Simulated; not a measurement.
G0W0 rungs for BP (honeycomb monolayer).

The cell holds 2 atoms: 1 B and 1 P. Its edges and angles: a = 3.213 Å, b = 3.213 Å, c = 23.200 Å, α = 90.0°, β = 90.0°, γ = 120.0°. Vacuum lies along c.

```xyz
2
Lattice="3.2134 0.0000 0.0000 -1.6067 2.7829 0.0000 0.0000 0.0000 23.2000" Properties=species:S:1:pos:R:3
B     0.0000    1.8553   11.6000
P     1.6067    0.9276   11.6000
```

The structure was relaxed with PBE. The runs that relaxed it are not among those shown.

Runs so far (start PBE, PAW set soft_1 files, 6×6×1 mesh). Times are wall times on 4 threads of Arm Neoverse V1, shared host, good to a factor of about two.

| bands summed | cutoff (eV) | gap on the mesh (eV) | time |
| --- | --- | --- | --- |
| 70 | 27 | 1.355 | 5.5 s |
| 190 | 54 | 1.370 | 20 s |
| 406 | 90 | 1.384 | 91 s |

Question: What should the next rung give, with 742 bands and screening to 135 eV, and where is the limit?

The error falls about as one over the bands when the cutoff rises with them. A line through the two highest rungs given predicts 1.390 eV; the run gave 1.394 eV, close to it. The two highest rungs put the limit near 1.405 eV, the pair below near 1.397 eV; their difference is a rough measure of what is unsettled in bands and cutoff; the mesh is a separate error.

Gaps are over the mesh's points; an edge off the mesh would be missed. Limits: not at the basis limit; coarse mesh for a sheet.

[Paths, hosts, dates, memory and timing lines, banners, echoed tables and standing remarks are left out of the program output.]

[Logs are printed without paths, hosts, clocks, repeated set-up lines and the standing remarks that a program may print on its own settings, such as how far it seeks lower states.]

[Runs of the session that timed out or met a known fault of the program may be left out.]

[Cells called generated may have been cut or substituted from an entry of the Crystallography Open Database or the Materials Project.]

[Hosts, paths, dates, database ids (printed as entryN), source tags and the programs' standing remarks are cut or masked in the printed files.]
